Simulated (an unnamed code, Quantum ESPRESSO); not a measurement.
# Charging Re(0001), 4 layers, part 5 of 6

Aim: potential against charge for Re(0001), 4 layers facing a metal electrode, and the capacitance that follows.

Quantum ESPRESSO 7.5; plane-wave DFT, PBE, GBRV ultrasoft pseudopotentials; geometry by the unnamed code with PAW datasets.

So far. Step 11 (SCF with pw.x: constant Fermi level -5.5 eV): Gauss's law asks for a slope of 180.95 q/A = 0.099 eV/Å in the gap; the run gives 0.099.

## (12) Self-consistent run: between two electrodes with a field of 0.002 Ry/bohr

bc2 puts electrodes at both ends of the cell; esm_efield times the cell length sets the bias between them, and the slab stays neutral.

File bc2.in:

```
&control
  prefix = 'bc2'
  outdir = './out'
  pseudo_dir = './pseudo'
  calculation = 'scf'
  tprnfor = .true.
/
&system
  ibrav = 0
  nat = 4
  ntyp = 1
  ecutwfc = 40
  ecutrho = 200
  occupations = 'smearing'
  smearing = 'mv'
  degauss = 0.02
  assume_isolated = 'esm'
  esm_bc = 'bc2'
  esm_efield = 0.002
/
&electrons
  conv_thr = 1e-07
  mixing_beta = 0.4
  electron_maxstep = 120
  mixing_mode = 'local-TF'
/
ATOMIC_SPECIES
  Re  186.2070  re_pbe_v1.2.uspp.F.UPF
CELL_PARAMETERS angstrom
  2.75999999997399 0.00000000000000 0.00000000000000
  1.37999999998699 2.39023011442253 0.00000000000000
  0.00000000000000 0.00000000000000 21.68610000000000
ATOMIC_POSITIONS crystal
  Re  0.666666666667 0.666666666667 -0.153605720870
  Re  0.000000000000 0.000000000000 -0.050834821570
  Re  0.666666666667 0.666666666667 0.056135636828
  Re  -0.000000000000 -0.000000000000 0.153605720870
K_POINTS automatic
  12 12 1 0 0 0
```

The run is started by

```console
> OMP_NUM_THREADS=1 mpirun -n 4 pw.x -nk 4 -in bc2.in > bc2.out
```

Output:

```text
[banner, memory and clock lines left out]
Program PWSCF v.7.5 starts
[citation notice left out]

[...]
Message from routine setup:
[...]
bravais-lattice index     =            0
     lattice parameter (alat)  =       5.2156  a.u.
     unit-cell volume          =     965.4435 (a.u.)^3
     number of atoms/cell      =            4
     number of atomic types    =            1
     number of electrons       =        60.00
     number of Kohn-Sham states=           36
     kinetic-energy cutoff     =      40.0000  Ry
     charge density cutoff     =     200.0000  Ry
     scf convergence threshold =      1.0E-07
     mixing beta               =       0.4000
     number of iterations used =            8  local-TF  mixing
     Exchange-correlation= SLA  PW   PBE  PBE
                           (   1   4   3   4   0   0   0)

     Effective Screening Medium Method
     Boundary Conditions: Metal-Slab-Metal
     total charge in unit cell        =   0.0000
     field strength                   =   0.0020 Ry/a.u.
     grid points for fit at edges     =        4

[...]
PseudoPot. # 1 for Re read from file:
     ./pseudo/re_pbe_v1.2.uspp.F.UPF
     Pseudo is Ultrasoft + core correction, Zval = 15.0
     Generated by new atomic code, or converted to UPF format
     Using radial grid of  981 points,  8 beta functions with:
                l(1) =   0
                l(2) =   0
                l(3) =   1
                l(4) =   1
                l(5) =   2
                l(6) =   2
                l(7) =   3
                l(8) =   3
     Q(r) pseudized with  8 coefficients,  rinner =    1.150   1.150   1.150
                                                       1.150   1.150   1.150
                                                       1.150

     atomic species   valence    mass     pseudopotential
     Re               15.00   186.20700     Re( 1.00)

      6 Sym. Ops. (no inversion) found

[...]
number of k points=    19  Marzari-Vanderbilt smearing, width (Ry)=  0.0200
[...]
Dense  grid:    46103 G-vectors     FFT dimensions: (  24,  24, 192)

     Smooth grid:    33093 G-vectors     FFT dimensions: (  24,  24, 180)

     Initial potential from superposition of free atoms

     starting charge      57.9998, renormalised to      60.0000

     negative rho (up, down):  5.200E-01 0.000E+00
     Starting wfcs are   52 randomized atomic wfcs

     Self-consistent Calculation

     iteration #  1     ecut=    40.00 Ry     beta= 0.40
     Davidson diagonalization with overlap
     ethr =  1.00E-02,  avg # of iterations =  1.6

     negative rho (up, down):  5.209E-01 0.000E+00

     total energy              =    -762.41972811 Ry
     estimated scf accuracy    <       0.82164237 Ry

     iteration #  2     ecut=    40.00 Ry     beta= 0.40
[...]
negative rho (up, down):  5.232E-01 0.000E+00

[...]
total energy              =    -762.37405530 Ry
     estimated scf accuracy    <       0.42419258 Ry

     iteration #  3     ecut=    40.00 Ry     beta= 0.40
[...]
negative rho (up, down):  5.314E-01 0.000E+00

[...]
total energy              =    -762.38230247 Ry
     estimated scf accuracy    <       0.09753779 Ry

     iteration #  4     ecut=    40.00 Ry     beta= 0.40
[...]
negative rho (up, down):  5.322E-01 0.000E+00

[...]
total energy              =    -762.43988985 Ry
     estimated scf accuracy    <       0.02920390 Ry

     iteration #  5     ecut=    40.00 Ry     beta= 0.40
[...]
negative rho (up, down):  5.310E-01 0.000E+00

[...]
total energy              =    -762.45642821 Ry
     estimated scf accuracy    <       0.00427487 Ry

     iteration #  6     ecut=    40.00 Ry     beta= 0.40
[...]
c_bands:  3 eigenvalues not converged
[...]
negative rho (up, down):  5.306E-01 0.000E+00

[...]
total energy              =    -762.46171629 Ry
     estimated scf accuracy    <       0.00454770 Ry

[...]
iteration # 17     ecut=    40.00 Ry     beta= 0.40
[...]
negative rho (up, down):  5.281E-01 0.000E+00

[...]
total energy              =    -762.46284947 Ry
     estimated scf accuracy    <       0.00000038 Ry

     iteration # 18     ecut=    40.00 Ry     beta= 0.40
[...]
c_bands:  1 eigenvalues not converged
     c_bands:  4 eigenvalues not converged
     c_bands:  1 eigenvalues not converged
[...]
negative rho (up, down):  5.279E-01 0.000E+00

[...]
total energy              =    -762.46283127 Ry
     estimated scf accuracy    <       0.00000034 Ry

     iteration # 19     ecut=    40.00 Ry     beta= 0.40
[...]
negative rho (up, down):  5.280E-01 0.000E+00

[...]
total energy              =    -762.46280337 Ry
     estimated scf accuracy    <       0.00000014 Ry

     iteration # 20     ecut=    40.00 Ry     beta= 0.40
[...]
negative rho (up, down):  5.280E-01 0.000E+00

[...]
End of self-consistent calculation

          k = 0.0000 0.0000 0.0000 (  4091 PWs)   bands (ev):

   -84.3907 -84.2993 -84.2787 -84.1455 -46.7093 -46.4563 -45.9754 -45.7613
   -45.7613 -45.6673 -45.6673 -45.6571 -45.5992 -45.5992 -45.4793 -45.4793
   -13.7339 -12.4192 -11.1390 -10.9665  -6.6970  -6.4371  -6.1201  -6.1201
    -6.0037  -6.0037  -5.9621  -5.5785  -5.5785  -5.3590  -5.3590  -4.7597
    -3.8221  -3.5716  -3.5704  -2.5631

          k = 0.0000 0.0962 0.0000 (  4119 PWs)   bands (ev):

   -84.3850 -84.2946 -84.2733 -84.1416 -46.6882 -46.4477 -45.9933 -45.8165
   -45.7784 -45.7393 -45.6839 -45.6737 -45.6315 -45.6120 -45.5316 -45.4911
   -13.4545 -12.1447 -10.8474 -10.6861  -6.9969  -6.5997  -6.4156  -6.2633
    -5.8972  -5.7879  -5.7822  -5.6546  -5.5752  -5.3695  -5.1452  -4.7872
    -4.4404  -3.6961  -3.6594  -2.6540

[...]
the Fermi energy is    -4.5231 ev

!    total energy              =    -762.46280390 Ry
     estimated scf accuracy    <       0.00000002 Ry
     smearing contrib. (-TS)   =       0.00321109 Ry
     internal energy E=F+TS    =    -762.46601499 Ry

     The total energy is F=E-TS. E is the sum of the following terms:
     one-electron contribution =  -28825.77704209 Ry
     hartree contribution      =   14390.74195630 Ry
     xc contribution           =    -210.09281907 Ry
     ewald contribution        =   13882.66188988 Ry

     convergence has been achieved in  20 iterations

     negative rho (up, down):  5.280E-01 0.000E+00

     Forces acting on atoms (cartesian axes, Ry/au):

     atom    1 type  1   force =     0.00000000    0.00000000    0.04682963
     atom    2 type  1   force =     0.00000000    0.00000000   -0.04497693
     atom    3 type  1   force =     0.00000000    0.00000000   -0.00153890
     atom    4 type  1   force =     0.00000000    0.00000000   -0.00026157

     Total force =     0.064949     Total SCF correction =     0.001017

[...]
```

Hardware: 4 MPI ranks of Arm Neoverse V2, shared host.

Read from the output:

- Fermi energy: -4.523 eV
- slope of the potential below: -0.08519 eV/Å
- vacuum line at the lower end of the cell, over the Fermi level: 5.639 eV
- slope of the potential above: -0.08453 eV/Å
- vacuum line at the upper end of the cell, over the Fermi level: 4.523 eV

The potential energy, planar mean oscillates, so the rows of the table below give means over windows of 1 Å about each position, cut where the curve ends. Its maxima inside the range that stand out by 2 % of the span (Å: eV): -2.3: -2.02, 0.1: -1.42, 2.3: -3.21. Its minima: -3.2: -14.3, -1.2: -14.6, 1.4: -14.5, 3.2: -14.3.

Electrostatic potential energy of an electron; zero at the Fermi level. Potential energy, planar mean against z; means over each step:

```csv
z (Å),"potential energy, planar mean (eV)"
-10,5.57
-9,5.48
-8,5.40
-7,5.30
-6,5.11
-5,3.66
-4,-7.71
-3,-12.2
-2,-6.00
-1,-13.9
0,-4.17
1,-13.2
2,-7.75
3,-12.3
4,-7.68
5,3.52
6,4.81
7,4.84
8,4.76
9,4.68
10,4.59
```

The set field of 0.051 V/Å over 21.7 Å is a bias of 1.12 V; the two ends of the cell differ by 1.12 eV. The slope in the vacuum is 0.085 eV/Å in size, more than the set field, because the slab carries little of the drop.

## (13) SCF with pw.x, with ecutwfc = 26 and ecutrho = 130

A sensitivity test on the input.

File q3.w0.in:

```
&control
  prefix = 'q3.w0'
  outdir = './out'
  pseudo_dir = './pseudo'
  calculation = 'scf'
  tprnfor = .true.
/
&system
  ibrav = 0
  nat = 4
  ntyp = 1
  ecutwfc = 26
  ecutrho = 130
  occupations = 'smearing'
  smearing = 'mv'
  degauss = 0.02
  assume_isolated = 'esm'
  esm_bc = 'bc3'
  tot_charge = 0.0099
/
&electrons
  conv_thr = 1e-08
  mixing_beta = 0.4
  electron_maxstep = 120
  mixing_mode = 'local-TF'
/
ATOMIC_SPECIES
  Re  186.2070  re_pbe_v1.2.uspp.F.UPF
CELL_PARAMETERS angstrom
  2.75999999997399 0.00000000000000 0.00000000000000
  1.37999999998699 2.39023011442253 0.00000000000000
  0.00000000000000 0.00000000000000 21.68610000000000
ATOMIC_POSITIONS crystal
  Re  0.666666666667 0.666666666667 -0.130549477470
  Re  0.000000000000 0.000000000000 -0.027778578170
  Re  0.666666666667 0.666666666667 0.079191880229
  Re  -0.000000000000 -0.000000000000 0.176661964270
K_POINTS automatic
  12 12 1 0 0 0
```

The run is started by

```console
> OMP_NUM_THREADS=1 mpirun -n 4 pw.x -nk 4 -in q3.w0.in > q3.w0.out
```

Output:

```text
[banner, memory and clock lines left out]
Program PWSCF v.7.5 starts
[citation notice left out]

[...]
Message from routine setup:
[...]
bravais-lattice index     =            0
     lattice parameter (alat)  =       5.2156  a.u.
     unit-cell volume          =     965.4435 (a.u.)^3
     number of atoms/cell      =            4
     number of atomic types    =            1
     number of electrons       =        59.99
     number of Kohn-Sham states=           36
     kinetic-energy cutoff     =      26.0000  Ry
     charge density cutoff     =     130.0000  Ry
     scf convergence threshold =      1.0E-08
     mixing beta               =       0.4000
     number of iterations used =            8  local-TF  mixing
     Exchange-correlation= SLA  PW   PBE  PBE
                           (   1   4   3   4   0   0   0)

     Effective Screening Medium Method
     Boundary Conditions: Vacuum-Slab-Metal
     total charge in unit cell        =   0.0099
     grid points for fit at edges     =        4

[...]
PseudoPot. # 1 for Re read from file:
     ./pseudo/re_pbe_v1.2.uspp.F.UPF
     Pseudo is Ultrasoft + core correction, Zval = 15.0
     Generated by new atomic code, or converted to UPF format
     Using radial grid of  981 points,  8 beta functions with:
                l(1) =   0
                l(2) =   0
                l(3) =   1
                l(4) =   1
                l(5) =   2
                l(6) =   2
                l(7) =   3
                l(8) =   3
     Q(r) pseudized with  8 coefficients,  rinner =    1.150   1.150   1.150
                                                       1.150   1.150   1.150
                                                       1.150

     atomic species   valence    mass     pseudopotential
     Re               15.00   186.20700     Re( 1.00)

      6 Sym. Ops. (no inversion) found

[...]
number of k points=    19  Marzari-Vanderbilt smearing, width (Ry)=  0.0200
[...]
Dense  grid:    24197 G-vectors     FFT dimensions: (  20,  20, 150)

     Smooth grid:    17383 G-vectors     FFT dimensions: (  18,  18, 135)

     Initial potential from superposition of free atoms

     starting charge      57.9998, renormalised to      59.9901

     negative rho (up, down):  5.326E-01 0.000E+00
     Starting wfcs are   52 randomized atomic wfcs

     Self-consistent Calculation

     iteration #  1     ecut=    26.00 Ry     beta= 0.40
     Davidson diagonalization with overlap
     ethr =  1.00E-02,  avg # of iterations =  1.9

     negative rho (up, down):  5.238E-01 0.000E+00

     total energy              =    -762.42250336 Ry
     estimated scf accuracy    <       1.31232793 Ry

     iteration #  2     ecut=    26.00 Ry     beta= 0.40
[...]
negative rho (up, down):  5.161E-01 0.000E+00

[...]
total energy              =    -762.38938531 Ry
     estimated scf accuracy    <       0.45076050 Ry

     iteration #  3     ecut=    26.00 Ry     beta= 0.40
[...]
negative rho (up, down):  5.192E-01 0.000E+00

[...]
total energy              =    -762.34799214 Ry
     estimated scf accuracy    <       0.12484330 Ry

     iteration #  4     ecut=    26.00 Ry     beta= 0.40
[...]
negative rho (up, down):  5.199E-01 0.000E+00

[...]
total energy              =    -762.42820205 Ry
     estimated scf accuracy    <       0.03248466 Ry

     iteration #  5     ecut=    26.00 Ry     beta= 0.40
[...]
negative rho (up, down):  5.204E-01 0.000E+00

[...]
total energy              =    -762.43440809 Ry
     estimated scf accuracy    <       0.01817519 Ry

     iteration #  6     ecut=    26.00 Ry     beta= 0.40
[...]
negative rho (up, down):  5.200E-01 0.000E+00

[...]
total energy              =    -762.43587468 Ry
     estimated scf accuracy    <       0.00576837 Ry

[...]
iteration # 23     ecut=    26.00 Ry     beta= 0.40
[...]
negative rho (up, down):  5.199E-01 0.000E+00

[...]
total energy              =    -762.43288746 Ry
     estimated scf accuracy    <       0.00000005 Ry

     iteration # 24     ecut=    26.00 Ry     beta= 0.40
[...]
negative rho (up, down):  5.199E-01 0.000E+00

[...]
total energy              =    -762.43290505 Ry
     estimated scf accuracy    <       0.00000015 Ry

     iteration # 25     ecut=    26.00 Ry     beta= 0.40
[...]
negative rho (up, down):  5.199E-01 0.000E+00

[...]
total energy              =    -762.43291215 Ry
     estimated scf accuracy    <       0.00000005 Ry

     iteration # 26     ecut=    26.00 Ry     beta= 0.40
[...]
negative rho (up, down):  5.199E-01 0.000E+00

[...]
End of self-consistent calculation

          k = 0.0000 0.0000 0.0000 (  2185 PWs)   bands (ev):

   -86.2953 -86.2046 -86.1840 -86.0500 -48.6040 -48.3512 -47.8708 -47.6566
   -47.6566 -47.5633 -47.5633 -47.5533 -47.4947 -47.4947 -47.3736 -47.3736
   -15.6097 -14.2940 -13.0134 -12.8411  -8.5647  -8.3106  -7.9912  -7.9912
    -7.8742  -7.8742  -7.8167  -7.4474  -7.4474  -7.2298  -7.2298  -6.6206
    -5.6678  -5.4425  -5.4425  -4.4366

          k = 0.0000 0.0962 0.0000 (  2169 PWs)   bands (ev):

   -86.2895 -86.2000 -86.1787 -86.0461 -48.5831 -48.3433 -47.8891 -47.7115
   -47.6740 -47.6346 -47.5802 -47.5698 -47.5264 -47.5072 -47.4257 -47.3852
   -15.3303 -14.0198 -12.7222 -12.5607  -8.8671  -8.4719  -8.2859  -8.1348
    -7.7687  -7.6594  -7.6483  -7.5189  -7.4444  -7.2404  -7.0114  -6.6547
    -6.2895  -5.5641  -5.5225  -4.5266

[...]
the Fermi energy is    -6.3955 ev

!    total energy              =    -762.43291313 Ry
     estimated scf accuracy    <          3.2E-09 Ry
     smearing contrib. (-TS)   =       0.00317554 Ry
     internal energy E=F+TS    =    -762.43608867 Ry

     The total energy is F=E-TS. E is the sum of the following terms:
     one-electron contribution =  -64332.57895153 Ry
     hartree contribution      =   32139.98257248 Ry
     xc contribution           =    -210.10400825 Ry
     ewald contribution        =   31640.26429863 Ry

     convergence has been achieved in  26 iterations

     negative rho (up, down):  5.199E-01 0.000E+00

     Forces acting on atoms (cartesian axes, Ry/au):

     atom    1 type  1   force =     0.00000000    0.00000000    0.04593250
     atom    2 type  1   force =     0.00000000    0.00000000   -0.04452060
     atom    3 type  1   force =     0.00000000    0.00000000   -0.00091936
     atom    4 type  1   force =     0.00000000    0.00000000   -0.00062397

     Total force =     0.063977     Total SCF correction =     0.000511

[...]
```

The changed values were drawn from a wide range, not chosen for quality; the comparison shows what they did here together.

Beside the run it was changed from:

```csv
quantity,this run,unchanged run,difference
"vacuum line at the upper end of the cell, over the Fermi level (eV)",6.396,6.390,0.0062
"vacuum line at the lower end of the cell, over the Fermi level (eV)",5.175,5.165,0.0099
SCF iterations,26,21,
```

This run starts from superposed atoms, the unchanged one from a saved density, so their iteration counts don't compare.

Levels move by up to 10 meV, which is small.

(Continued in part 6 of 6.)

[Logs are printed without paths, hosts, clocks, repeated set-up lines and the standing remarks that a program may print on its own settings, such as how far it seeks lower states.]

[Hosts, paths, dates, database ids (printed as entryN), source tags and the programs' standing remarks are cut or masked in the printed files.]

[Maps of the electrostatic potential energy from the unnamed code leave out the sawtooth potential of an applied field or a dipole correction, so their vacuum need not be flat; planar profiles and work functions include it.]
